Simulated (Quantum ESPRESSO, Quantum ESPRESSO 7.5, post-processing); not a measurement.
# Mo(100), 5 layers: cutoff convergence

Which setting serves for Mo(100), 5 layers? The runs below step through one kind of setting.

Main program and level: Quantum ESPRESSO 7.5; plane-wave DFT, PBE, GBRV ultrasoft pseudopotentials.

Most raw output is cut from this account.

## Step 1: Set-up

The cell holds 5 atoms: 5 Mo. Cell: a = 3.150 Å, b = 3.150 Å, c = 22.300 Å, α = 90.0°, β = 90.0°, γ = 90.0°. It derives from Mo. Vacuum lies along c.

Structure file:

```cif
data_structure
_symmetry_space_group_name_H-M 'P 1'
_symmetry_Int_Tables_number 1
_cell_length_a 3.1500
_cell_length_b 3.1500
_cell_length_c 22.3000
_cell_angle_alpha 90.000
_cell_angle_beta 90.000
_cell_angle_gamma 90.000
_cell_volume 221.27
loop_
_atom_site_label
_atom_site_type_symbol
_atom_site_fract_x
_atom_site_fract_y
_atom_site_fract_z
_atom_site_occupancy
Mo1 Mo 0.00000 0.00000 0.85874 1
Mo2 Mo 0.50000 0.50000 0.92937 1
Mo3 Mo 0.00000 0.00000 0.00000 1
Mo4 Mo 0.50000 0.50000 0.07063 1
Mo5 Mo 0.00000 0.00000 0.14126 1
```

## Step 2: Ground state: ecutwfc 60 Ry, ecutrho 300 Ry

The first run is the reference of the series.

c0.in reads:

```
&control
  prefix = 'c0'
  outdir = './out'
  pseudo_dir = './pseudo'
  calculation = 'scf'
  tprnfor = .true.
/
&system
  ibrav = 0
  nat = 5
  ntyp = 1
  ecutwfc = 60
  ecutrho = 300
  occupations = 'smearing'
  smearing = 'mv'
  degauss = 0.02
  assume_isolated = 'esm'
  esm_bc = 'bc1'
/
&electrons
  conv_thr = 1e-07
  mixing_beta = 0.4
  electron_maxstep = 120
  mixing_mode = 'local-TF'
/
ATOMIC_SPECIES
  Mo  95.9500  mo_pbe_v1.uspp.F.UPF
CELL_PARAMETERS angstrom
  3.15000000000000 0.00000000000000 0.00000000000000
  0.00000000000000 3.15000000000000 0.00000000000000
  0.00000000000000 0.00000000000000 22.30000000000000
ATOMIC_POSITIONS crystal
  Mo  0.000000000000 0.000000000000 -0.141255605381
  Mo  0.500000000000 0.500000000000 -0.070627802691
  Mo  0.000000000000 0.000000000000 0.000000000000
  Mo  0.500000000000 0.500000000000 0.070627802691
  Mo  0.000000000000 0.000000000000 0.141255605381
K_POINTS automatic
  8 8 1 0 0 0
```

Run with:

```console
> OMP_NUM_THREADS=1 mpirun -n 4 pw.x -nk 4 -in c0.in > c0.out
```

Elapsed: 1.8 min, on 4 MPI ranks of Intel Xeon 6975P-C (Granite Rapids), shared host; peak memory 1 GiB; 7.1 min of CPU time.

Read from the output:

* free energy: -9474.7435 eV
* Fermi energy: -3.935 eV
* vacuum line at the lower end of the cell, over the Fermi level: 3.935 eV
* vacuum line at the upper end of the cell, over the Fermi level: 3.935 eV

The potential energy, planar mean oscillates, so the rows of the table below give means over windows of 1.58 Å about each position, cut where the curve ends. Its maxima inside the range that stand out by 2 % of the span (Å: eV): -2.3: -8.03, -0.7: -8.58, 0.7: -8.58, 2.3: -8.03. Its minima: -3.2: -23.5, -1.6: -24.0, 0.0: -24.2, 1.6: -24.0, 3.2: -23.5.

Electrostatic potential energy of an electron; zero at the Fermi level. Potential energy, planar mean against z; means over each step:

z (Å), potential energy, planar mean (eV) and a bar from the least value:
```
   -10.36        3.9 ##############################
    -8.78        3.9 ##############################
    -7.20        3.9 ##############################
    -5.62        3.7 ##############################
    -4.04       -5.0 #################
    -2.46      -15.8 #
    -0.88      -16.3 
     0.70      -16.3 
     2.28      -15.9 #
     3.86       -7.9 ############
     5.44        3.5 #############################
     7.02        3.9 ##############################
     8.60        3.9 ##############################
    10.18        3.9 ##############################
```

The program's own clock; routines nest. Time by routine:

| routine | wall time (s) | calls |
| --- | --- | --- |
| PWSCF | 106.6 | 1 |
| electrons | 103.2 | 1 |
| c_bands | 68.79 | 36 |
| cegterg | 57.09 | 144 |
| h_psi | 36.67 | 1164 |
| vloc_psi | 28.32 | 1164 |
| fftw | 26.34 | 39126 |
| mix_rho | 14.24 | 36 |
| sum_band | 12.83 | 36 |
| calbec | 5.62 | 1324 |
| ffts | 5.08 | 4302 |
| h_psi:calbec | 4.28 | 1164 |
| newd | 4.11 | 37 |
| add_vuspsi | 3.71 | 1164 |

The vacuum levels are read from the outermost 0.7 Å of the cell on either side.

The run needed 36 iterations to bring the estimated error under 1e-07 Ry; the largest force on any atom, held or free, is 1.36 eV/Å.

Inside the slab this potential holds the local part of the pseudopotentials, which can be repulsive at the nuclei; only its value in the vacuum has a meaning of its own.

## Step 3: Self-consistent run: ecutwfc 50 Ry, ecutrho 250 Ry

c1.in is the input of step 2 with these lines changed:

```diff
@@ -1,3 +1,3 @@
 &control
-  prefix = 'c0'
+  prefix = 'c1'
   outdir = './out'
@@ -11,4 +11,4 @@
   ntyp = 1
-  ecutwfc = 60
-  ecutrho = 300
+  ecutwfc = 50
+  ecutrho = 250
   occupations = 'smearing'
```

Run with:

```console
> OMP_NUM_THREADS=1 mpirun -n 4 pw.x -nk 4 -in c1.in > c1.out
```

Run time: 70 s. Hardware: 4 MPI ranks; peak memory 0.64 GiB.

This step gave:

* free energy: -9474.7439 eV
* Fermi energy: -3.973 eV
* vacuum line at the lower end of the cell, over the Fermi level: 3.973 eV
* vacuum line at the upper end of the cell, over the Fermi level: 3.973 eV

The program's own clock; routines nest. Time by routine:

| routine | wall time (s) | calls |
| --- | --- | --- |
| PWSCF | 69.02 | 1 |
| electrons | 66.44 | 1 |
| c_bands | 46.32 | 31 |
| cegterg | 40.72 | 124 |
| h_psi | 26.97 | 1031 |
| vloc_psi | 21.45 | 1031 |
| fftw | 21.13 | 36016 |
| mix_rho | 8.19 | 31 |
| sum_band | 7.86 | 31 |
| calbec | 3.67 | 1171 |
| ffts | 3.47 | 3601 |
| h_psi:calbec | 2.82 | 1031 |
| newd | 2.52 | 32 |
| add_vuspsi | 2.46 | 1031 |

Counted from each run's own zero (the Fermi level), the vacuum level differs from the first run's by +38 meV.

## Step 4: Ground state: ecutwfc 40 Ry, ecutrho 200 Ry

c2.in is the input of step 3 with these lines changed:

```diff
@@ -1,3 +1,3 @@
 &control
-  prefix = 'c1'
+  prefix = 'c2'
   outdir = './out'
@@ -11,4 +11,4 @@
   ntyp = 1
-  ecutwfc = 50
-  ecutrho = 250
+  ecutwfc = 40
+  ecutrho = 200
   occupations = 'smearing'
```

Run with:

```console
> OMP_NUM_THREADS=1 mpirun -n 4 pw.x -nk 4 -in c2.in > c2.out
```

Elapsed: 74 s, on 4 MPI ranks; peak memory 0.65 GiB.

Read from the output:

```
free energy                                                    : -9474.6820 eV
Fermi energy                                                   : -3.967 eV
vacuum line at the lower end of the cell, over the Fermi level : 3.967 eV
vacuum line at the upper end of the cell, over the Fermi level : 3.967 eV
```

The program's own clock; routines nest. Time by routine:

| routine | wall time (s) | calls |
| --- | --- | --- |
| PWSCF | 73.63 | 1 |
| electrons | 70.82 | 1 |
| c_bands | 47.65 | 49 |
| cegterg | 37.73 | 197 |
| h_psi | 24.1 | 1439 |
| vloc_psi | 18.59 | 1439 |
| fftw | 18.46 | 53368 |
| mix_rho | 8.97 | 49 |
| sum_band | 8.92 | 49 |
| ffts | 3.81 | 5941 |
| calbec | 3.68 | 1651 |
| newd | 3.42 | 50 |
| h_psi:calbec | 2.8 | 1439 |
| add_vuspsi | 2.45 | 1439 |

Counted from each run's own zero (the Fermi level), the vacuum level differs from the first run's by +31 meV.

## Step 5: Ground state: ecutwfc 34 Ry, ecutrho 170 Ry

c3.in is the input of step 4 with these lines changed:

```diff
@@ -1,3 +1,3 @@
 &control
-  prefix = 'c2'
+  prefix = 'c3'
   outdir = './out'
@@ -11,4 +11,4 @@
   ntyp = 1
-  ecutwfc = 40
-  ecutrho = 200
+  ecutwfc = 34
+  ecutrho = 170
   occupations = 'smearing'
```

Run with:

```console
> OMP_NUM_THREADS=1 mpirun -n 4 pw.x -nk 4 -in c3.in > c3.out
```

Run time: 33 s. Hardware: 4 MPI ranks; peak memory 0.45 GiB; 2.2 min of CPU time.

Numbers from this step:

```
free energy                                                    : -9474.6855 eV
Fermi energy                                                   : -4.007 eV
vacuum line at the lower end of the cell, over the Fermi level : 4.007 eV
vacuum line at the upper end of the cell, over the Fermi level : 4.007 eV
```

The program's own clock; routines nest. Time by routine:

| routine | wall time (s) | calls |
| --- | --- | --- |
| PWSCF | 32.47 | 1 |
| electrons | 29.85 | 1 |
| c_bands | 20.46 | 28 |
| cegterg | 17.77 | 112 |
| h_psi | 11.91 | 821 |
| fftw | 9.5 | 29508 |
| vloc_psi | 9.47 | 821 |
| sum_band | 3.75 | 28 |
| mix_rho | 3.6 | 28 |
| init_run | 2.36 | 1 |
| ffts | 1.92 | 3092 |
| calbec | 1.68 | 949 |
| newd | 1.3 | 29 |
| h_psi:calbec | 1.25 | 821 |

Counted from each run's own zero (the Fermi level), the vacuum level differs from the first run's by +71 meV.

## Step 6: SCF with pw.x: ecutwfc 28 Ry, ecutrho 140 Ry

c4.in is the input of step 5 with these lines changed:

```diff
@@ -1,3 +1,3 @@
 &control
-  prefix = 'c3'
+  prefix = 'c4'
   outdir = './out'
@@ -11,4 +11,4 @@
   ntyp = 1
-  ecutwfc = 34
-  ecutrho = 170
+  ecutwfc = 28
+  ecutrho = 140
   occupations = 'smearing'
```

Run with:

```console
> OMP_NUM_THREADS=1 mpirun -n 4 pw.x -nk 4 -in c4.in > c4.out
```

The job ended after 27 s (4 MPI ranks; peak memory 0.45 GiB; 1.8 min of CPU time).

This step gave:

| Quantity | Value |
| --- | --- |
| free energy | -9474.4973 eV |
| Fermi energy | -4.142 eV |
| vacuum line at the lower end of the cell, over the Fermi level | 4.142 eV |
| vacuum line at the upper end of the cell, over the Fermi level | 4.142 eV |

The program's own clock; routines nest. Time by routine:

| routine | wall time (s) | calls |
| --- | --- | --- |
| PWSCF | 26.52 | 1 |
| electrons | 24.36 | 1 |
| c_bands | 17.42 | 30 |
| cegterg | 15.34 | 120 |
| h_psi | 10.27 | 865 |
| fftw | 8.24 | 33346 |
| vloc_psi | 8.22 | 865 |
| mix_rho | 3.06 | 30 |
| sum_band | 2.67 | 30 |
| init_run | 1.95 | 1 |
| ffts | 1.86 | 3410 |
| calbec | 1.39 | 1001 |
| h_psi:calbec | 1.06 | 865 |
| cdiaghg | 0.95 | 861 |

Counted from each run's own zero (the Fermi level), the vacuum level differs from the first run's by +206 meV.

## Step 7: Ground state: ecutwfc 22 Ry, ecutrho 110 Ry

c5.in is the input of step 6 with these lines changed:

```diff
@@ -1,3 +1,3 @@
 &control
-  prefix = 'c4'
+  prefix = 'c5'
   outdir = './out'
@@ -11,4 +11,4 @@
   ntyp = 1
-  ecutwfc = 28
-  ecutrho = 140
+  ecutwfc = 22
+  ecutrho = 110
   occupations = 'smearing'
```

Run with:

```console
> OMP_NUM_THREADS=1 mpirun -n 4 pw.x -nk 4 -in c5.in > c5.out
```

Wall time 18 s (4 MPI ranks); peak memory 0.37 GiB.

This step gave:

```
free energy                                                    : -9473.4785 eV
Fermi energy                                                   : -3.979 eV
vacuum line at the lower end of the cell, over the Fermi level : 3.979 eV
slope of the potential above                                   : 0.003444 eV/Å
vacuum line at the upper end of the cell, over the Fermi level : 3.979 eV
```

The program's own clock; routines nest. Time by routine:

| routine | wall time (s) | calls |
| --- | --- | --- |
| PWSCF | 17.21 | 1 |
| electrons | 15.77 | 1 |
| c_bands | 11.54 | 29 |
| cegterg | 10.12 | 116 |
| h_psi | 6.19 | 845 |
| fftw | 4.99 | 31050 |
| vloc_psi | 4.8 | 845 |
| sum_band | 1.8 | 29 |
| mix_rho | 1.63 | 29 |
| init_run | 1.3 | 1 |
| calbec | 0.94 | 977 |
| cdiaghg | 0.92 | 841 |
| ffts | 0.9 | 2743 |
| hinit0 | 0.82 | 1 |

Counted from each run's own zero (the Fermi level), the vacuum level differs from the first run's by +44 meV.

## Step 8: SCF with pw.x: ecutwfc 18 Ry, ecutrho 90 Ry

c6.in is the input of step 7 with these lines changed:

```diff
@@ -1,3 +1,3 @@
 &control
-  prefix = 'c5'
+  prefix = 'c6'
   outdir = './out'
@@ -11,4 +11,4 @@
   ntyp = 1
-  ecutwfc = 22
-  ecutrho = 110
+  ecutwfc = 18
+  ecutrho = 90
   occupations = 'smearing'
```

Run with:

```console
> OMP_NUM_THREADS=1 mpirun -n 4 pw.x -nk 4 -in c6.in > c6.out
```

The job ended after 17 s (4 MPI ranks; peak memory 0.33 GiB).

Numbers from this step:

- free energy: -9473.4354 eV
- Fermi energy: -4.242 eV
- vacuum line at the lower end of the cell, over the Fermi level: 4.242 eV
- vacuum line at the upper end of the cell, over the Fermi level: 4.242 eV

The program's own clock; routines nest. Time by routine:

| routine | wall time (s) | calls |
| --- | --- | --- |
| PWSCF | 16.06 | 1 |
| electrons | 14.53 | 1 |
| c_bands | 10.69 | 40 |
| cegterg | 9.58 | 160 |
| h_psi | 6.1 | 1021 |
| fftw | 5.06 | 41186 |
| vloc_psi | 4.89 | 1021 |
| sum_band | 1.72 | 40 |
| init_run | 1.4 | 1 |
| mix_rho | 1.33 | 40 |
| cdiaghg | 1.09 | 1017 |
| ffts | 1.05 | 3140 |
| calbec | 0.82 | 1197 |
| h_psi:calbec | 0.62 | 1021 |

Counted from each run's own zero (the Fermi level), the vacuum level differs from the first run's by +306 meV.

## Step 9: Self-consistent run: ecutwfc 40 Ry, ecutrho 160 Ry

c7.in is the input of step 8 with these lines changed:

```diff
@@ -1,3 +1,3 @@
 &control
-  prefix = 'c6'
+  prefix = 'c7'
   outdir = './out'
@@ -11,4 +11,4 @@
   ntyp = 1
-  ecutwfc = 18
-  ecutrho = 90
+  ecutwfc = 40
+  ecutrho = 160
   occupations = 'smearing'
```

Run with:

```console
> OMP_NUM_THREADS=1 mpirun -n 4 pw.x -nk 4 -in c7.in > c7.out
```

It took 51 s on 4 MPI ranks; peak memory 0.5 GiB; 3.4 min of CPU time.

Numbers from this step:

| Item | Value |
| --- | --- |
| free energy | -9474.7344 eV |
| Fermi energy | -4.050 eV |
| vacuum line at the lower end of the cell, over the Fermi level | 4.050 eV |
| vacuum line at the upper end of the cell, over the Fermi level | 4.050 eV |

The program's own clock; routines nest. Time by routine:

| routine | wall time (s) | calls |
| --- | --- | --- |
| PWSCF | 50.46 | 1 |
| electrons | 48.37 | 1 |
| c_bands | 33.93 | 38 |
| cegterg | 29.7 | 152 |
| h_psi | 19.39 | 1141 |
| vloc_psi | 15.1 | 1141 |
| fftw | 14.91 | 41294 |
| mix_rho | 6.7 | 38 |
| sum_band | 5.42 | 38 |
| calbec | 2.86 | 1309 |
| ffts | 2.2 | 4483 |
| h_psi:calbec | 2.16 | 1141 |
| add_vuspsi | 1.91 | 1141 |
| init_run | 1.84 | 1 |

Counted from each run's own zero (the Fermi level), the vacuum level differs from the first run's by +115 meV.

## Step 10: Self-consistent run: ecutwfc 40 Ry, ecutrho 320 Ry

c8.in is the input of step 9 with these lines changed:

```diff
@@ -1,3 +1,3 @@
 &control
-  prefix = 'c7'
+  prefix = 'c8'
   outdir = './out'
@@ -12,3 +12,3 @@
   ecutwfc = 40
-  ecutrho = 160
+  ecutrho = 320
   occupations = 'smearing'
```

Run with:

```console
> OMP_NUM_THREADS=1 mpirun -n 4 pw.x -nk 4 -in c8.in > c8.out
```

Elapsed: 56 s, on 4 MPI ranks; peak memory 0.93 GiB; 3.7 min of CPU time.

Numbers from this step:

```
free energy                                                    : -9474.6652 eV
Fermi energy                                                   : -3.945 eV
vacuum line at the lower end of the cell, over the Fermi level : 3.945 eV
vacuum line at the upper end of the cell, over the Fermi level : 3.945 eV
```

The program's own clock; routines nest. Time by routine:

| routine | wall time (s) | calls |
| --- | --- | --- |
| PWSCF | 55.42 | 1 |
| electrons | 52.09 | 1 |
| c_bands | 30.87 | 36 |
| cegterg | 26.52 | 144 |
| h_psi | 17.57 | 898 |
| vloc_psi | 13.8 | 898 |
| fftw | 13.69 | 38002 |
| sum_band | 7.9 | 36 |
| mix_rho | 6.24 | 36 |
| newd | 3.69 | 37 |
| v_of_rho | 3.32 | 37 |
| init_run | 2.86 | 1 |
| ffts | 2.68 | 4298 |
| calbec | 2.55 | 1058 |

Counted from each run's own zero (the Fermi level), the vacuum level differs from the first run's by +10 meV.

## Step 11: The series side by side

All levels:

| level | vacuum level over the Fermi level (eV) | its change from the first (meV) | energy from the first (meV an atom) | SCF iterations | wall time (s) | peak memory (GiB) | CPU time (s) |
| --- | --- | --- | --- | --- | --- | --- | --- |
| ecutwfc 60 Ry, ecutrho 300 Ry | 3.935 | 0 | 0 | 36 | 107.4 | 1.03 | 428.4 |
| ecutwfc 50 Ry, ecutrho 250 Ry | 3.973 | 37.8 | -0.07644 | 31 | 69.77 | 0.64 | 277.9 |
| ecutwfc 40 Ry, ecutrho 200 Ry | 3.967 | 31.3 | 12.31 | 49 | 74.38 | 0.65 | 296.3 |
| ecutwfc 34 Ry, ecutrho 170 Ry | 4.007 | 71.2 | 11.6 | 28 | 33.25 | 0.45 | 131.8 |
| ecutwfc 28 Ry, ecutrho 140 Ry | 4.142 | 206.5 | 49.25 | 30 | 27.27 | 0.45 | 108 |
| ecutwfc 22 Ry, ecutrho 110 Ry | 3.979 | 43.81 | 253 | 29 | 17.94 | 0.37 | 70.78 |
| ecutwfc 18 Ry, ecutrho 90 Ry | 4.242 | 306.2 | 261.6 | 40 | 16.78 | 0.33 | 66.12 |
| ecutwfc 40 Ry, ecutrho 160 Ry | 4.05 | 114.9 | 1.832 | 38 | 51.22 | 0.5 | 203.7 |
| ecutwfc 40 Ry, ecutrho 320 Ry | 3.945 | 9.601 | 15.66 | 36 | 56.16 | 0.93 | 223.6 |

## Step 12: Results

| Property | Result |
| --- | --- |
| vacuum level over the Fermi level, ecutwfc 60 Ry, ecutrho 300 Ry | 3.935 eV |
| cheapest step of the main series that, with all steps before it, keeps the vacuum level within 20 meV of the first | ecutwfc 60 Ry, ecutrho 300 Ry: +0 meV, 7.1 min of CPU time against 7.1 min |
| setting with the largest shift of the level | ecutwfc 18 Ry, ecutrho 90 Ry: +306 meV |

The cheapest step of the main series that, with all steps before it, keeps the vacuum level within 20 meV of the first is ecutwfc 60 Ry, ecutrho 300 Ry: +0 meV, 7.1 min of CPU time against 7.1 min. Over the series the energy moves by up to 262 meV an atom and the vacuum level by up to 306 meV. The times come from a shared host and are rough. Peak memory is sampled during the run and can miss the peak. The geometry is as built, not relaxed.

[Logs are printed without paths, hosts, clocks, repeated set-up lines and the standing remarks that a program may print on its own settings, such as how far it seeks lower states.]

[Hosts, paths, dates, database ids (printed as entryN), source tags and the programs' standing remarks are cut or masked in the printed files.]

[Maps of the electrostatic potential energy from the unnamed code leave out the sawtooth potential of an applied field or a dipole correction, so their vacuum need not be flat; planar profiles and work functions include it.]
